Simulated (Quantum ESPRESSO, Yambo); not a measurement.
Planning a run of Yambo 5.3.0 on HfSO (1T monolayer (Janus)). The input:

```
HF_and_locXC
rim_cut
RandQpts= 3000000
RandGvec= 100 RL
CUTGeo= "slab z"
EXXRLvcs= 72 Ry
VXCRLvcs= 288 Ry
% QPkrange
 1 | 1 | 11 | 14 |
 5 | 5 | 11 | 14 |
%
```

```sh
OMP_NUM_THREADS=1 mpirun -n 4 yambo -F gw5.in -J gw5 -C gw5 > gw5.log
```

The stored states that it reads are on a 9×9×1 mesh. The cell holds 3 atoms: 1 Hf, 1 O and 1 S. Its edges and angles: a = 3.412 Å, b = 3.412 Å, c = 15.000 Å, α = 90.0°, β = 90.0°, γ = 120.0°. Vacuum lies along c.

Q: How long will it take on 4 MPI ranks of Arm Neoverse V1, shared host, and how much memory?

It took 47 s; on shared hardware allow 24 s to 95 s. Peak host memory was 2.4 GiB.

The screening grows as filled bands × empty bands × pairs of k points, times the square of the screening basis for the matrix.

[Paths, hosts, dates, memory and timing lines, banners, echoed tables and standing remarks are left out of the program output.]

[Logs are printed without paths, hosts, clocks, repeated set-up lines and the standing remarks that a program may print on its own settings, such as how far it seeks lower states.]

[Runs of the session that timed out or met a known fault of the program may be left out.]

[Hosts, paths, dates, database ids (printed as entryN), source tags and the programs' standing remarks are cut or masked in the printed files.]

[This study's Quantum ESPRESSO runs used version 7.5.]
